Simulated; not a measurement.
# Stretching the linear Zr chain, part 2 of 3

Does stretching change the magnetism or the channel count of the linear Zr chain?

DFT PBE, plane waves, PAW; relaxation of a chain's period (the session's first sound run).

So far, absolute moment (μB): step 2 (the relaxed wire) 0.545.

**3. At a set period, period over the relaxed period 0.88, k-mesh 1×1×36**

This step: DFT PBE, plane waves, PAW; channels and complex bands of a perfect chain.

The period is set to 0.88 times the relaxed one: shorter bonds widen the bands.

The cell differs from the one that the last finished run ended in (c 2.539 → 2.234 Å).

Contents of input.yaml:

```yaml
crystal:
  lattice:
    - [7.5, 0.0, 0.0]
    - [0.0, 7.5, 0.0]
    - [0.0, 0.0, 2.2339083478]
  atoms:
    - { symbol: Zr, position: [0.5, 0.5, 0.0], spin: 0.24 }
magnetization:
  spin_polarized: true
kpoints:
  mp_grid: { grid: [1, 1, 36] }
scf:
  occupations: { method: fermi_dirac, width: 0.05 }
hamiltonian:
  xc: pbe
output:
  transmission:
    e_range: [-2, 2]
    de: 0.035
    kmesh: [1, 1]
    reduced_basis: true
    leads: [[0, 0]]
  stress: true
```

Command:

```bash
dft run input.yaml --threads 4 --pin off --max-ram 8192MiB --backend cpu --events-out ev --progress --plain --runs-dir out
```

Numbers of over 12 decimals in the logs are rounded to 6 here.

What it wrote:

```text
[...]
Crystal: 1 atoms, lattice volume = 125.657 Å³
Basis set: ecut = 420 eV, 2463 PW (Γ)
Bands: 11, of which v1, the nominal top of the filled ones, is band 6 counted from 1 (5 counted from 0)
Symmetry: 16 space group operations
[...]
k-points: 19 of 36
[...]
Starting moments: Σ|m| = 0.24 μB on 1 of 1 site
[...]
SCF iter   1: F=—  HF=-4178.414285 eV  |F-HF|=—  |Δ(HF+E_count)|=         —  Δρ=1.97e-2 (↑1.77e-2 ↓1.97e-2)  dr2=3.66e0  dr2_m=1.60e-3  M=0.254 μB ∫|m|=0.254 μB  β_m=0.30  ethr=3.10e-3  ⟨swp⟩=6.2  Hψ=2700  notcnv=0
[...]
SCF iter  15: F=-4179.717122 eV  HF=-4179.717122 eV  |F-HF|=2.73e-12  |Δ(HF+E_count)|=  2.49e-10  Δρ=3.44e-8 (↑3.04e-8 ↓3.44e-8)  dr2=6.62e-13  dr2_m=1.08e-12  M=0.372 μB ∫|m|=0.372 μB  ethr=1.00e-12  ⟨swp⟩=3.6  Hψ=1717  notcnv=0
SCF 1 converged in 15 iterations: F = -4179.717122 eV  dr2 = 6.62e-13
[...]
the search or the solves at the SCF's close seem to have found levels that the self-consistency loop had missed (the run counts 1). By its estimate they hold under 1e-12 electrons; where the run keeps them, the occupations were computed again with them
transmission: 6 of 36 steps passed
transmission: 9 of 36 steps passed
[...]
transmission: 36 of 36 steps passed
SCF converged after 15 iterations
Magnetization: 0.3718 μB (6.1859 up, 5.8141 down)
Absolute magnetization: 0.3719 μB (∫|ρ↑−ρ↓|, with the PAW one-centre terms)
[...]
Per-site moments (μB) at R_I (Å): [(0.115461, 0.921487)]
Free energy (F): -4179.717122 eV
[...]
Internal energy: -4179.697741 eV  (E = F + TS)
E sigma→0 (E₀):  -4179.707432 eV
Entropy (-TS):   -0.019381 eV (-19.381 meV/atom)
Fermi energy:    -0.408768 eV
[...]
--- Stress (GPa, compression-positive) ---
       -0.530453       0.000000       0.000000
        0.000000      -0.530453       0.000000
        0.000000       0.000000      11.001293
  P = ⅓ Tr σ = 3.3135 GPa (33.135 kbar)
--- Band table (eV; the first three rows and the last of 38) ---
  k-point 0 ↑: bands = [... 2 lower, -27.8010, -23.5177, -2.5667, -2.0794, -0.7437, -0.7416, 1.2653, 1.2653, ... 1 higher]
  k-point 1 ↑: bands = [... 2 lower, -27.7929, -23.5901, -2.4910, -2.0223, -0.7253, -0.7236, 1.2716, 1.2716, ... 1 higher]
  k-point 2 ↑: bands = [... 2 lower, -27.7689, -23.8019, -2.3145, -1.8063, -0.6704, -0.6697, 1.2874, 1.2874, ... 1 higher]
  k-point 18 ↓: bands = [... 2 lower, -26.4244, -26.4244, -2.9420, -2.9420, 3.0002, 3.1624, 4.1319, 5.7012, ... 1 higher]
--- Transmission ---
  basis      : 497 plane waves across, 3 finite elements along
  points     : 1, standing for a mesh of 1 x 1
  filling    : by the input's occupations and mesh, since the crystals that have channels conduct as metals do. If one of these is a semiconductor, that mesh has misplaced its level
  energies   : 115 from -2.000000 to 1.990000 eV about the Fermi level, 0.035000 eV apart; the leads are filled to 0.000000 eV, and channels, transmission and decay are at -0.005000 eV
  crystal 0  : Zr1, at the sites [0, 0], period 2.2339 Å: whole cells are its period
    offset         : up to 0.0000 Å between an atom of the period and one for which it stands
    filled         : 23.7 meV under the level at which it is neutral
    channels       : 6.000000e0 up, 5.000000e0 down
    conductance    : 7.6137e14 S/m² at 300 K; may be off by some 0.0 % by where its bands' edges are placed, 0.7 % from the distance to neutral
```

The job ended after 26 s (4 threads of Arm Neoverse V2, shared host; peak memory 0.47 GiB; 85 s of CPU time).

Numbers from this step:

```
energy at zero smearing                                   : -4179.7074 eV
total moment                                              : 0.3718 μB
absolute moment                                           : 0.3719 μB
channels at the energy nearest the Fermi level, spin up   : 6
channels at the energy nearest the Fermi level, spin down : 5
conductance of the lead as this run defines it            : 5.527 G₀
band gap                                                  : 0 eV
```

Open channels of the lead against energy, zero at the Fermi level:

```tsv
energy (eV)	spin up	spin down
-2.00	3	3
-1.90	3	3
-1.79	3	3
-1.69	3	3
-1.58	4	3
-1.48	4	3
-1.37	4	4
-1.23	4	4
-1.12	4	4
-1.02	4	4
-0.92	4	4
-0.81	4	4
-0.70	4	4
-0.60	4	4
-0.49	4	4
-0.39	4	4
-0.28	6	4
-0.18	6	4
-0.07	6	5
-0.01	6	5
0.07	6	5
0.17	6	6
0.28	6	6
0.38	6	6
0.48	6	6
0.59	6	6
0.69	6	6
0.80	6	6
0.91	6	6
1.01	6	6
1.11	6	6
1.22	6	6
1.36	6	6
1.47	6	6
1.57	6	6
1.68	8	6
1.78	4	6
1.89	4	6
1.99	4	4
```

Site moment by atom:

```tsv
atom	site moment (μB)
Zr1	0.115
```

At the computed energy nearest the Fermi level there are 6 spin-up and 5 spin-down channels, and the thermal average gives 5.53 G₀.

**4. At a set period, period over the relaxed period 0.92, k-mesh 1×1×35**

The period is set to 0.92 times the relaxed one: shorter bonds widen the bands.

The cell differs from the one that the last finished run ended in (c 2.234 → 2.335 Å).

Changes to input.yaml since step 3:

```diff
@@ -4,3 +4,3 @@
     - [0.0, 7.5, 0.0]
-    - [0.0, 0.0, 2.2339083478]
+    - [0.0, 0.0, 2.3354496364]
   atoms:
@@ -10,3 +10,3 @@
 kpoints:
-  mp_grid: { grid: [1, 1, 36] }
+  mp_grid: { grid: [1, 1, 35] }
 scf:
```

What it wrote:

```text
[...]
Crystal: 1 atoms, lattice volume = 131.369 Å³
Basis set: ecut = 420 eV, 2535 PW (Γ)
Bands: 11, of which v1, the nominal top of the filled ones, is band 6 counted from 1 (5 counted from 0)
Symmetry: 16 space group operations
[...]
k-points: 18 of 35
[...]
Starting moments: Σ|m| = 0.24 μB on 1 of 1 site
[...]
--- Transmission ---
  basis      : 497 plane waves across, 3 finite elements along
  points     : 1, standing for a mesh of 1 x 1
[...]
crystal 0  : Zr1, at the sites [0, 0], period 2.3354 Å: whole cells are its period
[...]
filled         : 15.8 meV under the level at which it is neutral
    channels       : 6.000000e0 up, 4.000000e0 down
[...]
[key lines of the parts left out:]
SCF converged after 12 iterations
Magnetization: 0.6604 μB (6.3302 up, 5.6698 down)
Free energy (F): -4180.002038 eV
Fermi energy:    -0.451025 eV
P = ⅓ Tr σ = 1.6411 GPa (16.411 kbar)
```

The job ended after 20 s (4 threads; peak memory 0.48 GiB).

At the computed energy nearest the Fermi level there are 6 spin-up and 4 spin-down channels, and the thermal average gives 5.04 G₀.

Between step 3 and this run (period over the relaxed period 0.92 and k-mesh 1×1×35) the value for the conductance of the lead as this run defines it moves from 5.53 G₀ to 5.04 G₀ (-9 %).

**5. At a set period, period over the relaxed period 0.96, k-mesh 1×1×33**

The period is set to 0.96 times the relaxed one: shorter bonds widen the bands.

The cell differs from the one that the last finished run ended in (c 2.335 → 2.437 Å).

Changes to input.yaml since step 4:

```diff
@@ -4,3 +4,3 @@
     - [0.0, 7.5, 0.0]
-    - [0.0, 0.0, 2.3354496364]
+    - [0.0, 0.0, 2.4369909249]
   atoms:
@@ -10,3 +10,3 @@
 kpoints:
-  mp_grid: { grid: [1, 1, 35] }
+  mp_grid: { grid: [1, 1, 33] }
 scf:
```

What it wrote:

```text
[...]
Crystal: 1 atoms, lattice volume = 137.081 Å³
Basis set: ecut = 420 eV, 2657 PW (Γ)
Bands: 11, of which v1, the nominal top of the filled ones, is band 6 counted from 1 (5 counted from 0)
Symmetry: 16 space group operations
[...]
k-points: 17 of 33
[...]
Starting moments: Σ|m| = 0.24 μB on 1 of 1 site
[...]
--- Transmission ---
  basis      : 497 plane waves across, 3 finite elements along
  points     : 1, standing for a mesh of 1 x 1
[...]
crystal 0  : Zr1, at the sites [0, 0], period 2.4370 Å: whole cells are its period
[...]
filled         : 13.0 meV over the level at which it is neutral
    channels       : 6.000000e0 up, 4.000000e0 down
[...]
[key lines of the parts left out:]
SCF converged after 13 iterations
Magnetization: 0.7200 μB (6.3600 up, 5.6400 down)
Free energy (F): -4180.147147 eV
Fermi energy:    -0.526923 eV
P = ⅓ Tr σ = 0.4831 GPa (4.831 kbar)
```

Elapsed: 19 s, on 4 threads; peak memory 0.49 GiB.

At the computed energy nearest the Fermi level there are 6 spin-up and 4 spin-down channels, and the thermal average gives 5.00 G₀.

Between step 3 and this run (period over the relaxed period 0.96 and k-mesh 1×1×33) the value for the conductance of the lead as this run defines it moves from 5.53 G₀ to 5.00 G₀ (-10 %).

**6. At a set period, period over the relaxed period 1, k-mesh 1×1×32**

The period is set to 1.0 times the relaxed one, as the point of reference.

Changes to input.yaml since step 5:

```diff
@@ -4,3 +4,3 @@
     - [0.0, 7.5, 0.0]
-    - [0.0, 0.0, 2.4369909249]
+    - [0.0, 0.0, 2.5385322135]
   atoms:
@@ -10,3 +10,3 @@
 kpoints:
-  mp_grid: { grid: [1, 1, 33] }
+  mp_grid: { grid: [1, 1, 32] }
 scf:
```

What it wrote:

```text
[...]
Crystal: 1 atoms, lattice volume = 142.792 Å³
Basis set: ecut = 420 eV, 2809 PW (Γ)
Bands: 11, of which v1, the nominal top of the filled ones, is band 6 counted from 1 (5 counted from 0)
Symmetry: 16 space group operations
[...]
k-points: 17 of 32
[...]
Starting moments: Σ|m| = 0.24 μB on 1 of 1 site
[...]
--- Transmission ---
  basis      : 497 plane waves across, 4 finite elements along
  points     : 1, standing for a mesh of 1 x 1
[...]
crystal 0  : Zr1, at the sites [0, 0], period 2.5385 Å: whole cells are its period
[...]
filled         : 2.6 meV under the level at which it is neutral
    channels       : 6.000000e0 up, 4.000000e0 down
[...]
[key lines of the parts left out:]
SCF converged after 12 iterations
Magnetization: 0.5052 μB (6.2526 up, 5.7474 down)
Free energy (F): -4180.185729 eV
Fermi energy:    -0.598639 eV
P = ⅓ Tr σ = -0.3344 GPa (-3.344 kbar)
```

Wall time 25 s (4 threads); peak memory 0.6 GiB; 86 s of CPU time.

Table of open channels of the lead by energy, zero at the Fermi level:

```tsv
energy (eV)	spin up	spin down
-2.00	1	1
-1.90	1	1
-1.79	1	1
-1.69	3	1
-1.58	3	1
-1.48	3	3
-1.37	3	3
-1.23	4	3
-1.12	4	3
-1.02	4	4
-0.92	4	4
-0.81	4	4
-0.70	4	4
-0.60	4	4
-0.49	4	4
-0.39	4	4
-0.28	4	4
-0.18	5	4
-0.07	5	4
-0.01	6	4
0.07	6	4
0.17	6	5
0.28	6	6
0.38	6	6
0.48	6	6
0.59	6	6
0.69	6	6
0.80	6	6
0.91	6	6
1.01	6	6
1.11	6	6
1.22	6	6
1.36	6	6
1.47	6	6
1.57	4	6
1.68	4	6
1.78	4	4
1.89	3	4
1.99	3	4
```

At the computed energy nearest the Fermi level there are 6 spin-up and 4 spin-down channels, and the thermal average gives 4.97 G₀.

For the conductance of the lead as this run defines it, step 3 gave 5.53 G₀; this run, with period over the relaxed period 1 and k-mesh 1×1×32, gives 4.97 G₀ (-10 %).

**7. At a set period, period over the relaxed period 1.04, k-mesh 1×1×31**

The period is set to 1.04 times the relaxed one: longer bonds narrow the bands.

The cell differs from the one that the last finished run ended in (c 2.539 → 2.640 Å).

Changes to input.yaml since step 6:

```diff
@@ -4,3 +4,3 @@
     - [0.0, 7.5, 0.0]
-    - [0.0, 0.0, 2.5385322135]
+    - [0.0, 0.0, 2.640073502]
   atoms:
@@ -10,3 +10,3 @@
 kpoints:
-  mp_grid: { grid: [1, 1, 32] }
+  mp_grid: { grid: [1, 1, 31] }
 scf:
```

What it wrote:

```text
[...]
Crystal: 1 atoms, lattice volume = 148.504 Å³
Basis set: ecut = 420 eV, 2913 PW (Γ)
Bands: 11, of which v1, the nominal top of the filled ones, is band 6 counted from 1 (5 counted from 0)
Symmetry: 16 space group operations
[...]
k-points: 16 of 31
[...]
Starting moments: Σ|m| = 0.24 μB on 1 of 1 site
[...]
--- Transmission ---
  basis      : 497 plane waves across, 4 finite elements along
  points     : 1, standing for a mesh of 1 x 1
[...]
crystal 0  : Zr1, at the sites [0, 0], period 2.6401 Å: whole cells are its period
[...]
filled         : 13.6 meV under the level at which it is neutral
    channels       : 5.000000e0 up, 4.000000e0 down
[...]
[key lines of the parts left out:]
SCF converged after 11 iterations
Magnetization: 0.5073 μB (6.2536 up, 5.7464 down)
Free energy (F): -4180.150751 eV
Fermi energy:    -0.675226 eV
P = ⅓ Tr σ = -0.9292 GPa (-9.292 kbar)
```

Wall time 26 s (4 threads); peak memory 0.53 GiB.

At the computed energy nearest the Fermi level there are 5 spin-up and 4 spin-down channels, and the thermal average gives 4.68 G₀. The change of length costs 0.035 eV a cell and leaves an absolute moment of 0.51 μB a cell.

Between step 3 and this run (period over the relaxed period 1.04 and k-mesh 1×1×31) the value for the conductance of the lead as this run defines it moves from 5.53 G₀ to 4.68 G₀ (-15 %).

**8. At a set period, period over the relaxed period 1.08, k-mesh 1×1×30**

The period is set to 1.08 times the relaxed one: longer bonds narrow the bands.

The cell differs from the one that the last finished run ended in (c 2.640 → 2.742 Å).

Changes to input.yaml since step 7:

```diff
@@ -4,3 +4,3 @@
     - [0.0, 7.5, 0.0]
-    - [0.0, 0.0, 2.640073502]
+    - [0.0, 0.0, 2.7416147905]
   atoms:
@@ -10,3 +10,3 @@
 kpoints:
-  mp_grid: { grid: [1, 1, 31] }
+  mp_grid: { grid: [1, 1, 30] }
 scf:
```

What it wrote:

```text
[...]
Crystal: 1 atoms, lattice volume = 154.216 Å³
Basis set: ecut = 420 eV, 3073 PW (Γ)
Bands: 11, of which v1, the nominal top of the filled ones, is band 6 counted from 1 (5 counted from 0)
Symmetry: 16 space group operations
[...]
k-points: 16 of 30
[...]
Starting moments: Σ|m| = 0.24 μB on 1 of 1 site
[...]
--- Transmission ---
  basis      : 497 plane waves across, 4 finite elements along
  points     : 1, standing for a mesh of 1 x 1
[...]
crystal 0  : Zr1, at the sites [0, 0], period 2.7416 Å: whole cells are its period
[...]
filled         : 18.0 meV under the level at which it is neutral
    channels       : 5.000000e0 up, 4.000000e0 down
[...]
[key lines of the parts left out:]
SCF converged after 11 iterations
Magnetization: 0.5363 μB (6.2682 up, 5.7318 down)
Free energy (F): -4180.061477 eV
Fermi energy:    -0.759680 eV
P = ⅓ Tr σ = -1.3591 GPa (-13.591 kbar)
```

Run time: 28 s. Hardware: 4 threads; peak memory 0.69 GiB.

At the computed energy nearest the Fermi level there are 5 spin-up and 4 spin-down channels, and the thermal average gives 4.53 G₀. The change of length costs 0.123 eV a cell and leaves an absolute moment of 0.54 μB a cell.

Between step 3 and this run (period over the relaxed period 1.08 and k-mesh 1×1×30) the value for the conductance of the lead as this run defines it moves from 5.53 G₀ to 4.53 G₀ (-18 %).

**9. At a set period, period over the relaxed period 1.13, k-mesh 1×1×28**

The period is set to 1.13 times the relaxed one: longer bonds narrow the bands.

The cell differs from the one that the last finished run ended in (c 2.742 → 2.869 Å).

Changes to input.yaml since step 8:

```diff
@@ -4,3 +4,3 @@
     - [0.0, 7.5, 0.0]
-    - [0.0, 0.0, 2.7416147905]
+    - [0.0, 0.0, 2.8685414012]
   atoms:
@@ -10,3 +10,3 @@
 kpoints:
-  mp_grid: { grid: [1, 1, 30] }
+  mp_grid: { grid: [1, 1, 28] }
 scf:
```

What it wrote:

```text
[...]
Crystal: 1 atoms, lattice volume = 161.355 Å³
Basis set: ecut = 420 eV, 3145 PW (Γ)
Bands: 11, of which v1, the nominal top of the filled ones, is band 6 counted from 1 (5 counted from 0)
Symmetry: 16 space group operations
[...]
k-points: 15 of 28
[...]
Starting moments: Σ|m| = 0.24 μB on 1 of 1 site
[...]
--- Transmission ---
  basis      : 497 plane waves across, 4 finite elements along
  points     : 1, standing for a mesh of 1 x 1
[...]
crystal 0  : Zr1, at the sites [0, 0], period 2.8685 Å: whole cells are its period
[...]
filled         : 0.4 meV under the level at which it is neutral
    channels       : 5.000000e0 up, 4.000000e0 down
[...]
[key lines of the parts left out:]
SCF converged after 12 iterations
Magnetization: 0.5337 μB (6.2668 up, 5.7332 down)
Free energy (F): -4179.893626 eV
Fermi energy:    -0.845118 eV
P = ⅓ Tr σ = -1.7008 GPa (-17.008 kbar)
```

Elapsed: 16 s, on 4 threads; peak memory 0.45 GiB.

Open channels of the lead against energy, zero at the Fermi level:

```tsv
energy (eV)	spin up	spin down
-2.000	1	1
-1.790	1	1
-1.615	1	1
-1.405	1	1
-1.195	1	1
-0.985	3	1
-0.810	3	3
-0.600	4	3
-0.390	4	4
-0.215	5	4
-0.005	5	4
0.205	6	4
0.415	6	6
0.590	6	6
0.800	6	6
1.010	5	6
1.185	5	6
1.395	4	6
1.605	1	5
1.815	1	2
```

At the computed energy nearest the Fermi level there are 5 spin-up and 4 spin-down channels, and the thermal average gives 4.51 G₀. The change of length costs 0.293 eV a cell and leaves an absolute moment of 0.53 μB a cell.

**10. At a set period, period over the relaxed period 1.2, k-mesh 1×1×27**

The period is set to 1.2 times the relaxed one: longer bonds narrow the bands.

The cell differs from the one that the last finished run ended in (c 2.869 → 3.046 Å).

Changes to input.yaml since step 9:

```diff
@@ -4,3 +4,3 @@
     - [0.0, 7.5, 0.0]
-    - [0.0, 0.0, 2.8685414012]
+    - [0.0, 0.0, 3.0462386562]
   atoms:
@@ -10,3 +10,3 @@
 kpoints:
-  mp_grid: { grid: [1, 1, 28] }
+  mp_grid: { grid: [1, 1, 27] }
 scf:
```

What it wrote:

```text
[...]
Crystal: 1 atoms, lattice volume = 171.351 Å³
Basis set: ecut = 420 eV, 3363 PW (Γ)
Bands: 11, of which v1, the nominal top of the filled ones, is band 6 counted from 1 (5 counted from 0)
Symmetry: 16 space group operations
[...]
k-points: 14 of 27
[...]
Starting moments: Σ|m| = 0.24 μB on 1 of 1 site
[...]
--- Transmission ---
  basis      : 497 plane waves across, 4 finite elements along
  points     : 1, standing for a mesh of 1 x 1
[...]
crystal 0  : Zr1, at the sites [0, 0], period 3.0462 Å: whole cells are its period
[...]
filled         : 8.4 meV under the level at which it is neutral
    channels       : 5.000000e0 up, 4.000000e0 down
[...]
[key lines of the parts left out:]
SCF converged after 13 iterations
Magnetization: 1.0505 μB (6.5252 up, 5.4748 down)
Free energy (F): -4179.612668 eV
Fermi energy:    -0.962671 eV
P = ⅓ Tr σ = -1.7994 GPa (-17.994 kbar)
```

Elapsed: 19 s, on 4 threads; peak memory 0.46 GiB.

At the computed energy nearest the Fermi level there are 5 spin-up and 4 spin-down channels, and the thermal average gives 4.51 G₀. The change of length costs 0.577 eV a cell and leaves an absolute moment of 1.05 μB a cell.

For the conductance of the lead as this run defines it, step 3 gave 5.53 G₀; this run, with period over the relaxed period 1.2 and k-mesh 1×1×27, gives 4.51 G₀ (-18 %).

(Part 2 of 3 ends here.)

[Logs are printed without paths, hosts, clocks, repeated set-up lines and the standing remarks that a program may print on its own settings, such as how far it seeks lower states.]

[Hosts, paths, dates, database ids (printed as entryN), source tags and the programs' standing remarks are cut or masked in the printed files.]
